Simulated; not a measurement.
## 2H-CrSeTe monolayer in a perpendicular field

What dipole does a perpendicular field induce in the 2H-CrSeTe monolayer, and does the gap follow? A positive field points along +c.

Calculated with an electronic-structure code; plane-wave DFT, PBE-D3(BJ), built-in PAW.

**1. The structure**

The cell holds 3 atoms: 1 Te, 1 Cr and 1 Se. Its edges and angles: a = 3.450 Å, b = 3.450 Å, c = 37.412 Å, α = 90.0°, β = 90.0°, γ = 120.0°. Vacuum lies along c.

**2. Relaxing the slab**

The starting cell is a guess, so the in-plane lattice and the atoms are relaxed first, with the slab cut off from its images along the normal.

input.yaml

```yaml
crystal:
  lattice:
    - [3.45, 0.0, 0.0]
    - [-1.725, 2.9877876431, 0.0]
    - [0.0, 0.0, 37.4116783408]
  atoms:
    - { symbol: Te, position: [0.3333333333, 0.6666666667, 0.4570765269] }
    - { symbol: Cr, position: [0.0, 0.0, 0.5038365676] }
    - { symbol: Se, position: [0.3333333333, 0.6666666667, 0.5429234731] }
  periodic: [true, true, false]
kpoints:
  mp_grid: { grid: [12, 12, 1] }
hamiltonian:
  xc: pbe
  dispersion: d3bj
scf:
  occupations: { method: fermi_dirac, width: 0.05 }
  convergence: { dr2_threshold: 1.0e-09 }
relax:
  f_tol: 0.004
  max_steps: 90
  cell: {}
output:
  write_potential: true
  write_density: true
  volumetric_format: npy
```

On the command line:

```
$ dft run input.yaml --threads 2 --pin off --max-ram 3072MiB --backend cpu --events-out ev --progress --plain --runs-dir out
```

Numbers of over 12 decimals in the logs are rounded to 6 here.

Output:

```text
Warning: relax.cell: scf.convergence.dr2_threshold = 1e-9 eV is looser than the 1.71872055839e-10 eV advised for a relaxation that steers and ends on the stress (1e-10 eV for each atom of the cell: 3, times the square of relax.cell.stress_2d_tol = 0.05 N/m over 13.2 Å (the atoms' height at the walk's start and 5 Å past either face), 3.785e-2 GPa, over a crystal's default 0.05). What an SCF threshold leaves in a stress goes as its square root, and in the free energy as the threshold itself, and one threshold admits the most on a small cell: [figures from the program's tests cut] Set scf.convergence.dr2_threshold to 1.71872055839e-10 eV or tighter. [rest of the remark cut]
Engine: dft, aarch64-unknown-linux-gnu
Pseudopotentials: kind: paw
Pseudopotential: Te, paw, valence charge 16, recommended cutoff 420 eV (normal), Te.paw
Pseudopotential: Cr, paw, valence charge 14, recommended cutoff 420 eV (normal), Cr.paw
Pseudopotential: Se, paw, valence charge 16, recommended cutoff 420 eV (normal), Se.paw
Functional definition: PBE
  parameter kappa = 0.804
  parameter beta = 0.066725
  exchange = pbe_x(kappa = kappa, mu = beta*pi^2/3)
  correlation = pbe_c(beta = beta)
Crystal: 3 atoms, lattice volume = 385.635 Å³
Basis set: ecut = 420 eV, 7493 PW (Γ), exchange–correlation on 48×48×512 points (8 copies of the dense FFT grid, shifted against one another)
Bands: 28, of which v1, the nominal top of the filled ones, is band 23 counted from 1 (22 counted from 0)
Symmetry: 6 space group operations
Space group: P3m1 (ITA 156), of the structure as read, at distance tolerance 7.3e-5 Å
k-points: 19 of 144 (time reversal used)
Non-local potential: Te, projectors of the file, l = 0: 2, l = 1: 2, l = 2: 2, l = 3: 2
Non-local potential: Cr, projectors of the file, l = 0: 3, l = 1: 2, l = 2: 3, l = 3: 1
Non-local potential: Se, projectors of the file, l = 0: 2, l = 1: 2, l = 2: 3, l = 3: 1
PAW form: soft (Blöchl's): semilocal exchange-correlation on the pseudo side does not see the compensation charge
PAW one-centre angular grid: Te, 590 points (default); XC on 64 Gauss nodes
PAW one-centre angular grid: Cr, 590 points (default); XC on 64 Gauss nodes
PAW one-centre angular grid: Se, 590 points (default); XC on 64 Gauss nodes
Initial density: superposition of atomic densities (neutral atoms: chi_scale 0, normalization atom), corrected by the library's trained network
Initial wavefunctions: pseudopotential atomic-orbital guess
Functional: x = pbe(κ = 0.804, μ = 0.219515), c = pbe(β = 0.066725)
SCF iter   1: F=—  HF=-15828.427864 eV  |F-HF|=—  |Δ(HF+E_count)|=         —  Δρ=1.79e-3  dr2=1.30e-2  ethr=1.77e-3  ⟨swp⟩=15.6  Hψ=3718  notcnv=0
preconditioner: auto → LDOS  [insulator: Δε(μ)=0.289 eV  Ē_g=6.835 eV  σ=0.050 eV  W_gap=0.89  n_scr=22 (ndim 8)  ℏωp=8.0 eV  f_vac=0.805  D(μ)=0.14/eV (n_scr^D=2)  ε∞_Penn≈2.4  β→1.0]
SCF iter   2: F=—  HF=-15828.430763 eV  |F-HF|=—  |Δ(HF+E_count)|=   2.90e-3  Δρ=2.72e-3  dr2=5.32e-2  ethr=2.83e-5  ⟨swp⟩=4.4  Hψ=1627  notcnv=0  defer=3
SCF iter   3: F=—  HF=-15828.431416 eV  |F-HF|=—  |Δ(HF+E_count)|=   6.53e-4  Δρ=3.36e-3  dr2=8.10e-2  ethr=2.83e-5  ⟨swp⟩=3.5  Hψ=1109  notcnv=0  defer=3
SCF iter   4: F=—  HF=-15828.428180 eV  |F-HF|=—  |Δ(HF+E_count)|=   3.24e-3  Δρ=2.24e-3  dr2=3.38e-2  ethr=2.83e-5  ⟨swp⟩=2.1  Hψ=612  notcnv=0  defer=3
SCF iter   5: F=—  HF=-15828.425976 eV  |F-HF|=—  |Δ(HF+E_count)|=   2.20e-3  Δρ=4.17e-4  dr2=2.24e-3  ethr=2.83e-5  ⟨swp⟩=2.6  Hψ=734  notcnv=0  defer=3
SCF iter   6: F=—  HF=-15828.425784 eV  |F-HF|=—  |Δ(HF+E_count)|=   1.93e-4  Δρ=8.24e-5  dr2=4.44e-5  ethr=4.86e-6  ⟨swp⟩=2.1  Hψ=720  notcnv=0  defer=3
SCF iter   7: F=—  HF=-15828.425785 eV  |F-HF|=—  |Δ(HF+E_count)|=   1.26e-6  Δρ=1.38e-5  dr2=1.09e-6  ethr=9.65e-8  ⟨swp⟩=3.1  Hψ=886  notcnv=0  defer=3
SCF iter   8: F=—  HF=-15828.425787 eV  |F-HF|=—  |Δ(HF+E_count)|=   1.76e-6  Δρ=5.29e-6  dr2=1.54e-7  ethr=2.36e-9  ⟨swp⟩=4.6  Hψ=1329  notcnv=0  defer=3
SCF iter   9: F=—  HF=-15828.425787 eV  |F-HF|=—  |Δ(HF+E_count)|=   4.07e-7  Δρ=1.46e-6  dr2=7.66e-9  ethr=3.34e-10  ⟨swp⟩=3.3  Hψ=934  notcnv=0  defer=3
SCF iter  10: F=-15828.425787 eV  HF=-15828.425787 eV  |F-HF|=5.84e-9  |Δ(HF+E_count)|=   4.58e-8  Δρ=4.97e-7  dr2=9.62e-10  ethr=2.17e-12  ⟨swp⟩=10.5  Hψ=4431  notcnv=0
WARN: dispersion: an atom stands within reach of a switch of its C6 between two reference coordination numbers of its element: through that C6 alone, e_disp changes by 0.025 eV or more while the distances to its neighbours run over a stretch of 0.05 Å that contains this geometry (sites counted from 0 in the run's list of atoms or, in a supercell that it derives, in that cell's: here a list of 3) — site 1 (Cr): coordination number 6.243 (about 6.03 to 6.45 with every neighbour 0.05 Å farther or nearer), switch near 6.223 between the references 10.619 (weight 0.81) and 1.827 (weight 0.19), e_disp changing by some 0.19 eV. [rest of the remark cut]
SCF 1 converged in 10 iterations: F = -15828.425787 eV  dr2 = 9.62e-10
  Residual-converged pass: ⟨swp⟩=1.1  Hψ=611  notcnv=0  max |occ|·‖R‖ = 7.0e-9 eV (tolerance 1.0e-8 eV)  dr2=9.62e-10  dr2_onsite=1.42e-10  max |Δocc| = 1.2e-12
  greatest PAW one-centre occupation: 1.000 electrons in one spin orbital (limit 2), on the Cr atom at site 1 (counted from 0), in its partial waves of l = 0
relax step   1: F+E_penalty+E_count = -15828.42578734 eV  Δ(F+E_penalty+E_count) = +0.000e0 eV  max|allowed force component| = 1.483e0 eV/Å  Δτ_max = 0.0000 Å  P = +11.819 N/m  Ω = 385.635 Å³  fix = [c, alpha, beta]  reactions: c +0.000 N/m  (10 SCF iters, accepted)
Crystal: 3 atoms, lattice volume = 423.999 Å³
Basis set: ecut = 420 eV, 8165 PW (Γ), exchange–correlation on 48×48×512 points (8 copies of the dense FFT grid, shifted against one another)
Initial density: handed on by an earlier stage of this run
Initial wavefunctions: those handed on with the density
iter 1 solved again at ethr=7.00e-4 eV; its pass at ethr=3.10e-3 eV (dr2=3.22e-1 eV) is discarded
SCF iter   1: F=—  HF=-15827.806598 eV  |F-HF|=—  |Δ(HF+E_count)|=         —  Δρ=5.87e-3  dr2=3.26e-1  ethr=7.00e-4  ⟨swp⟩=2.0  Hψ=4092  notcnv=0
preconditioner: auto → LDOS  [insulator: Δε(μ)=0.217 eV  Ē_g=6.105 eV  σ=0.050 eV  W_gap=0.79  n_scr=22 (ndim 8)  ℏωp=7.7 eV  f_vac=0.797  D(μ)=0.39/eV (n_scr^D=4)  ε∞_Penn≈2.6  β→1.0]
SCF iter   2: F=—  HF=-15829.148889 eV  |F-HF|=—  |Δ(HF+E_count)|=    1.34e0  Δρ=5.42e-2  dr2=2.93e1  ethr=7.00e-4  ⟨swp⟩=6.1  Hψ=1617  notcnv=0  defer=1  recentre
[...]
relax step  15: F+E_penalty+E_count = -15828.54720550 eV  Δ(F+E_penalty+E_count) = -1.027e-5 eV  max|allowed force component| = 2.470e-2 eV/Å  Δτ_max = 0.0001 Å  P = +0.021 N/m  Ω = 386.017 Å³  energy of the carried Pulay correction = -1.156e-5 eV  fix = [c, alpha, beta]  reactions: c +0.000 N/m  (6 SCF iters, accepted)
relax step  16: F+E_penalty+E_count = -15828.54720909 eV  Δ(F+E_penalty+E_count) = -3.593e-6 eV  max|allowed force component| = 2.431e-2 eV/Å  Δτ_max = 0.0002 Å  P = +0.011 N/m  Ω = 385.992 Å³  energy of the carried Pulay correction = -1.079e-5 eV  fix = [c, alpha, beta]  reactions: c +0.000 N/m  (6 SCF iters, accepted)
relax step  17: F+E_penalty+E_count = -15828.54721463 eV  Δ(F+E_penalty+E_count) = -5.535e-6 eV  max|allowed force component| = 2.223e-2 eV/Å  Δτ_max = 0.0005 Å  P = +0.012 N/m  Ω = 385.933 Å³  energy of the carried Pulay correction = -9.015e-6 eV  fix = [c, alpha, beta]  reactions: c +0.000 N/m  (7 SCF iters, accepted)
relax step  18: F+E_penalty+E_count = -15828.54721728 eV  Δ(F+E_penalty+E_count) = -2.656e-6 eV  max|allowed force component| = 2.052e-2 eV/Å  Δτ_max = 0.0001 Å  P = +0.013 N/m  Ω = 385.922 Å³  energy of the carried Pulay correction = -8.686e-6 eV  fix = [c, alpha, beta]  reactions: c +0.000 N/m  (5 SCF iters, accepted)
relax step  19: F+E_penalty+E_count = -15828.54723428 eV  Δ(F+E_penalty+E_count) = -1.699e-5 eV  max|allowed force component| = 6.287e-4 eV/Å  Δτ_max = 0.0012 Å  P = -0.002 N/m  Ω = 385.988 Å³  energy of the carried Pulay correction = -1.067e-5 eV  fix = [c, alpha, beta]  reactions: c -0.000 N/m  (8 SCF iters, accepted)
Initial wavefunctions: pseudopotential atomic-orbital guess (no wavefunctions were taken with the density)
iter 1 solved again at ethr=7.85e-6 eV; its pass at ethr=3.10e-3 eV (dr2=3.61e-3 eV) is discarded
SCF iter   1: F=—  HF=-15828.545500 eV  |F-HF|=—  |Δ(HF+E_count)|=         —  Δρ=5.47e-5  dr2=3.10e-7  ethr=7.85e-6  ⟨swp⟩=4.6  Hψ=5119  notcnv=0
eigensolver tolerance schedule: the retry pair's looser diagonalisation over-reported the residual by 11656.11 of it (diagonalisation noise at an unbounded share of the residual, at the tolerance the schedule requests for it); recorded, not acted on — ethr = c·dr2/N_el stays at c = 1.0e-1
preconditioner: auto → Resta (q_TF=auto, 1.914 Å⁻¹)  ε∞=2.4  [insulator: Δε(μ)=0.393 eV  Ē_g=6.714 eV  σ=0.050 eV  W_gap=0.96  n_scr=22 (ndim 8)  ℏωp=8.0 eV  f_vac=0.802  D(μ)=0.06/eV (n_scr^D=0)  ε∞_Penn≈2.4  vacuum switching on, ρ_ref=3.3e-3 e/Å³]
SCF iter   2: F=—  HF=-15828.546572 eV  |F-HF|=—  |Δ(HF+E_count)|=   1.07e-3  Δρ=3.01e-5  dr2=9.87e-7  ethr=6.74e-10  ⟨swp⟩=6.0  Hψ=1880  notcnv=0
SCF iter   3: F=—  HF=-15828.546817 eV  |F-HF|=—  |Δ(HF+E_count)|=   2.46e-4  Δρ=2.82e-5  dr2=2.85e-6  ethr=6.74e-10  ⟨swp⟩=3.0  Hψ=923  notcnv=0  recentre
SCF iter   4: F=—  HF=-15828.547128 eV  |F-HF|=—  |Δ(HF+E_count)|=   3.10e-4  Δρ=7.88e-6  dr2=2.59e-8  ethr=6.74e-10  ⟨swp⟩=3.3  Hψ=854  notcnv=0
SCF iter   5: F=—  HF=-15828.547227 eV  |F-HF|=—  |Δ(HF+E_count)|=   9.90e-5  Δρ=2.61e-6  dr2=2.59e-8  ethr=5.64e-11  ⟨swp⟩=3.7  Hψ=912  notcnv=0
SCF iter   6: F=-15828.547247 eV  HF=-15828.547247 eV  |F-HF|=2.87e-7  |Δ(HF+E_count)|=   2.05e-5  Δρ=3.45e-7  dr2=2.76e-10  ethr=2.17e-12  ⟨swp⟩=17.4  Hψ=4846  notcnv=0
WARN: dispersion: an atom stands within reach of a switch of its C6 between two reference coordination numbers of its element: through that C6 alone, e_disp changes by 0.025 eV or more while the distances to its neighbours run over a stretch of 0.05 Å that contains this geometry (sites counted from 0 in the run's list of atoms or, in a supercell that it derives, in that cell's: here a list of 3) — site 1 (Cr): coordination number 6.180 (about 5.95 to 6.41 with every neighbour 0.05 Å farther or nearer), switch near 6.223 between the references 1.827 (weight 0.95) and 10.619 (weight 0.05), e_disp changing by some 0.19 eV. [rest of the remark cut]
SCF 20 converged in 6 iterations: F = -15828.547247 eV  dr2 = 2.76e-10
relax step  20: F+E_penalty+E_count = -15828.54724745 eV  Δ(F+E_penalty+E_count) = -1.317e-5 eV  max|allowed force component| = 6.303e-4 eV/Å  Δτ_max = 0.0000 Å  P = -0.003 N/m  Ω = 385.988 Å³  fix = [c, alpha, beta]  reactions: c -0.000 N/m  stress off target by 2.66e-3 N/m on what of the cell is left free  SCF on the basis re-selected at this cell (its energy is not comparable with the rows above)  (6 SCF iters)
basis re-selected at this cell: Δ(F+E_penalty+E_count) = -1.317e-5 eV, ΔP = -0.000 N/m vs the last step (what re-selecting the basis moved, of the pressure what is left beyond the Pulay correction that the steps carried, after the strain that the cell walked since its last selection, with what the two solves' SCF thresholds leave and, on support functions, any second-order correction that the steps lacked; it is no m [...]
WARN: The output density's exchange-correlation potential varies sharply where the density is thin. Do not read a vacuum level from v_tot or v_xc, or from such a field of the output density. On a cell that repeats whose density bears no net charge and no dipole along the vacuum's axis use v_es (v_loc + v_h of the components); under efield.dipole_correction with no amplitude use v_es + v_field, which holds any externa [...]
SCF converged after 6 iterations
Free energy (F): -15828.547247 eV
Harris-Foulkes:  -15828.547247 eV  (|F-HF|=2.87e-7)
Internal energy: -15828.546370 eV  (E = F + TS)
E sigma→0 (E₀):  -15828.546809 eV
Entropy (-TS):   -0.000877 eV (-0.292 meV/atom)
Fermi energy:    -4.797178 eV
--- Per-component energies (eV) ---
  E_band       = -1554.682912
  E_kinetic    = 640.282866
  E_local      = -147533.187389  (includes V_loc(G=0)·N_el)
  E_nonlocal   = -826.008150
  E_hartree    = 73472.543771
  E_xc         = -366.971896
  E_vxc        = -378.858597  (∫ρ·V_xc dr)
  E_paw        = -7769.565326  (= ΣΔE_a)
  E_vpaw       = -401.999758  (= ΣTr[D̂ρ^β])
  E_aug_tail   = -0.000411  (compensation charges beyond the density's cutoff)
  E_ewald      = 66555.445698
  E_disp       = -1.085533  (pairwise vdW)
  E_smearing   = -0.000877  (= −TS)
  E_closure    = 0.000000  (closes the sum)
  Σ components = -15828.547247   (vs F -15828.547247, Δ=0.00e0)
--- Forces (eV/Å), atoms counted from 1 ---
  atom   1  Te     0.00000000    -0.00000000     0.00053079
  atom   2  Cr    -0.00000000     0.00000000     0.00009896
  atom   3  Se    -0.00000000    -0.00000000    -0.00063055
  max |Σ_I F_I| component: 8.04e-7 eV/Å
--- 2D stress c σ (N/m, compression-positive) ---
       -0.002661       0.000000      -0.000000
        0.000000      -0.002661       0.000000
       -0.000000       0.000000      -0.000000
  P = ½ c Tr σ = -0.0027 N/m
--- Band table (eV; the first three rows and the last of 19) ---
  k-point 0: bands = [... 19 lower, -6.7233, -5.7794, -5.7794, -5.0033, -2.7737, -2.7737, -2.0399, -2.0399, ... 1 higher]
  k-point 1: bands = [... 19 lower, -6.6822, -5.8640, -5.8513, -5.0242, -3.0807, -2.8261, -2.6264, -2.1651, ... 1 higher]
  k-point 2: bands = [... 19 lower, -6.6763, -6.1199, -5.9980, -5.1533, -3.5993, -3.4340, -3.0934, -2.3206, ... 1 higher]
  k-point 18: bands = [... 19 lower, -8.1541, -8.1160, -6.3886, -5.1664, -4.6106, -3.6850, -3.6799, -2.3468, ... 1 higher]
  the weakly bound empty levels are not read free of the cell's end (no_gap_told)
--- Relaxed structure (19 steps of the walk, 13 accepted, 1 SCFs on fresh bases) ---
  F+E_penalty+E_count = -15828.54724745 eV   max|allowed force component| = 6.303e-4 eV/Å   (the final SCF, on the basis selected at the relaxed cell)
  cell:  # Å, volume = 385.9876 Å³
    - [3.451579, 0, 0]
    - [-1.725789, 2.989155, 0]
    - [0, 0, 37.4116783408]
  atoms:
    - { symbol: Te, position: [0.333333, 0.666667, 0.456111] }
    - { symbol: Cr, position: [0, -2.878355989888597e-17, 0.503768] }
    - { symbol: Se, position: [0.333333, 0.666667, 0.543958] }
```

It took 5.8 min on 2 threads of Arm Neoverse N1, shared host; peak memory 0.87 GiB; 11 min of CPU time.

This run has no spin polarisation, although Cr can carry a moment.

Relaxation path:

```csv
step,energy less that of the first step (eV),largest force component (eV/Å),volume (Å³)
1,0.0000,1.4834,385.63
2,0.6495,2.0976,424.00
3,0.0972,1.1586,404.29
4,-0.0624,0.6666,393.85
5,-0.1013,0.5919,389.68
6,-0.0733,0.2159,361.88
7,-0.0249,0.1126,376.00
8,0.0069,0.4120,383.09
9,-0.1098,1.1736,386.47
10,-0.1148,0.4765,387.67
11,-0.1198,0.2783,386.84
12,-0.1197,0.3998,385.42
13,-0.1213,0.0779,386.23
14,-0.1214,0.0431,385.97
15,-0.1214,0.0247,386.02
16,-0.1214,0.0243,385.99
17,-0.1214,0.0222,385.93
18,-0.1214,0.0205,385.92
19,-0.1214,0.0006,385.99
20*,-0.1215,0.0006,385.99
```

Relaxation steps marked * repeat the geometry before them on a plane-wave basis chosen anew for their cell, so energy and pressure can jump there. Relaxation steps 2, 3, 6, 7, 8, 12 were tried and not accepted.

The run keeps the 6 symmetry operations that it works with, so distortions that break them were not tested.

```csv
cell as run,before,after,change
a (Å),3.450,3.452,+0.0 %
b (Å),3.450,3.452,+0.0 %
```

The atoms that moved most (Å, along periodic axes as changes of fractional coordinates times the final cell, across vacuum about the mean position):

```csv
atom,dx,dy,dz,length
Se3,0.000,0.000,0.039,0.039
Te1,0.000,0.000,-0.036,0.036
```

The relaxed structure:

```cif
data_structure
_symmetry_space_group_name_H-M 'P 1'
_symmetry_Int_Tables_number 1
_cell_length_a 3.4516
_cell_length_b 3.4516
_cell_length_c 37.4117
_cell_angle_alpha 90.000
_cell_angle_beta 90.000
_cell_angle_gamma 120.000
_cell_volume 385.99
loop_
_atom_site_label
_atom_site_type_symbol
_atom_site_fract_x
_atom_site_fract_y
_atom_site_fract_z
_atom_site_occupancy
Te1 Te 0.33333 0.66667 0.45611 1
Cr2 Cr 0.00000 0.00000 0.50377 1
Se3 Se 0.33333 0.66667 0.54396 1
```

This step gave:

```yaml
energy_at_zero_smearing: -15828.5468 eV
```

The lattice constant a goes from 3.450 to 3.452 Å.

[end of part 1 of 2]

[Logs are printed without paths, hosts, clocks, repeated set-up lines and the standing remarks that a program may print on its own settings, such as how far it seeks lower states.]

[Hosts, paths, dates, database ids (printed as entryN), source tags and the programs' standing remarks are cut or masked in the printed files.]

[Maps of the electrostatic potential energy from the program leave out the sawtooth potential of an applied field or a dipole correction, so their vacuum need not be flat; planar profiles and work functions include it.]
